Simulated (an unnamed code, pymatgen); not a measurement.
**From a powder pattern to the unit cell**

Radiation: Co Kα1 X-rays, λ = 1.78896 Å. One phase. It contains Cd, Se, Cu and K. Its calculated density is 4.86 g/cm³.

The pattern is calculated, not measured: kinematic powder X-ray diffraction, neutral independent atoms without anomalous dispersion, Lorentz-polarisation factor of an unpolarised beam without monochromator (pymatgen; isotropic B of 0.36 Å² (Cd), 0.36 Å² (Se), 0.4 Å² (Cu) and 0.47 Å² (K)). Listed are lines of intensity 0.5 or more between 10° and 80°.

| 2θ (°) | d (Å) | I |
| --- | --- | --- |
| 14.341 | 7.1662 | 100.0 |
| 25.550 | 4.0452 | 24.0 |
| 28.912 | 3.5831 | 3.8 |
| 32.871 | 3.1614 | 69.0 |
| 37.923 | 2.7528 | 58.5 |
| 43.981 | 2.3887 | 1.5 |
| 44.336 | 2.3706 | 12.3 |
| 45.944 | 2.2919 | 72.6 |
| 50.208 | 2.1083 | 45.9 |
| 52.495 | 2.0226 | 15.3 |
| 57.166 | 1.8696 | 5.5 |
| 57.346 | 1.8642 | 34.4 |
| 58.110 | 1.8418 | 6.1 |
| 58.979 | 1.8171 | 1.8 |
| 59.904 | 1.7916 | 11.5 |
| 61.322 | 1.7540 | 21.5 |
| 68.927 | 1.5807 | 1.5 |
| 69.191 | 1.5754 | 6.1 |
| 73.740 | 1.4908 | 13.9 |
| 75.592 | 1.4595 | 5.0 |
| 77.231 | 1.4332 | 2.6 |
| 79.502 | 1.3988 | 1.1 |

Find the lattice, the cell and the symmetry.

A cell with tetragonal axes accounts for every line: 1/d² = (h² + k²)/a² + l²/c². Least squares over the listed lines gives 1/a² = 0.056244 and 1/c² = 0.004868 Å⁻².

```
2θ (°)  1/d² obs     hkl  1/d² calc
14.341   0.01947     002    0.01947
25.550   0.06111     101    0.06111
28.912   0.07789     004    0.07789
32.871   0.10005     103    0.10006
37.923   0.13196     112    0.13196
43.981   0.17525     006    0.17525
44.336   0.17795     105    0.17795
45.944   0.19038     114    0.19038
50.208   0.22497     200    0.22498
52.495   0.24445     202    0.24445
57.166   0.28609     211    0.28609
57.346   0.28774     116    0.28774
58.110   0.29478     107    0.29478
58.979   0.30287     204    0.30287
59.904   0.31156     008    0.31156
61.322   0.32503     213    0.32503
68.927   0.40023     206    0.40023
69.191   0.40292     215    0.40292
73.740   0.44995     220    0.44995
75.592   0.46943     222    0.46942
77.231   0.48680  0 0 10    0.48681
79.502   0.51106     301    0.51106
```

Cell: a = 4.2166 Å, c = 14.3325 Å; volume 254.8 Å³.

All indices obey h+k+l=2n, so the lattice is body-centred (I). The space group sets no further condition on zones or rows. Absences alone leave I4, I-4, I4/m, I422, I4mm, I-4m2, I-42m and I4/mmm; intensities must choose among them.

The cell's mass is ρV/1.6605 = 746 u, which 2 × KCdCuSe2 (372.98 u each) matches.

The structure behind the pattern is KCdCuSe2 in I-4m2 (no. 119):

```
site  atom    x    y       z
  2c    Cd    0  1/2     1/4
  4e    Se    0    0  0.3638
  2d    Cu  1/2    0     1/4
  2a     K    0    0       0
```

A made-up structure: cell and coordinates come from a PBE relaxation of a made-up starting structure.

Run times and hardware (KCdCuSe2), all on 4 threads of Intel Xeon Platinum 8488C (Sapphire Rapids), shared host:

| program | run | level | atoms | k-mesh | cutoff | wall time |
| --- | --- | --- | --- | --- | --- | --- |
| pymatgen | X-ray powder pattern | – | – | – | – | 1.6 s |
| unnamed code | cell relaxation | PBE, spin-polarised | 5 | 9×9×9 | 420 eV | 81 s |

[Logs are printed without paths, hosts, clocks, repeated set-up lines and the standing remarks that a program may print on its own settings, such as how far it seeks lower states.]

[A formula made up here can match a known compound.]
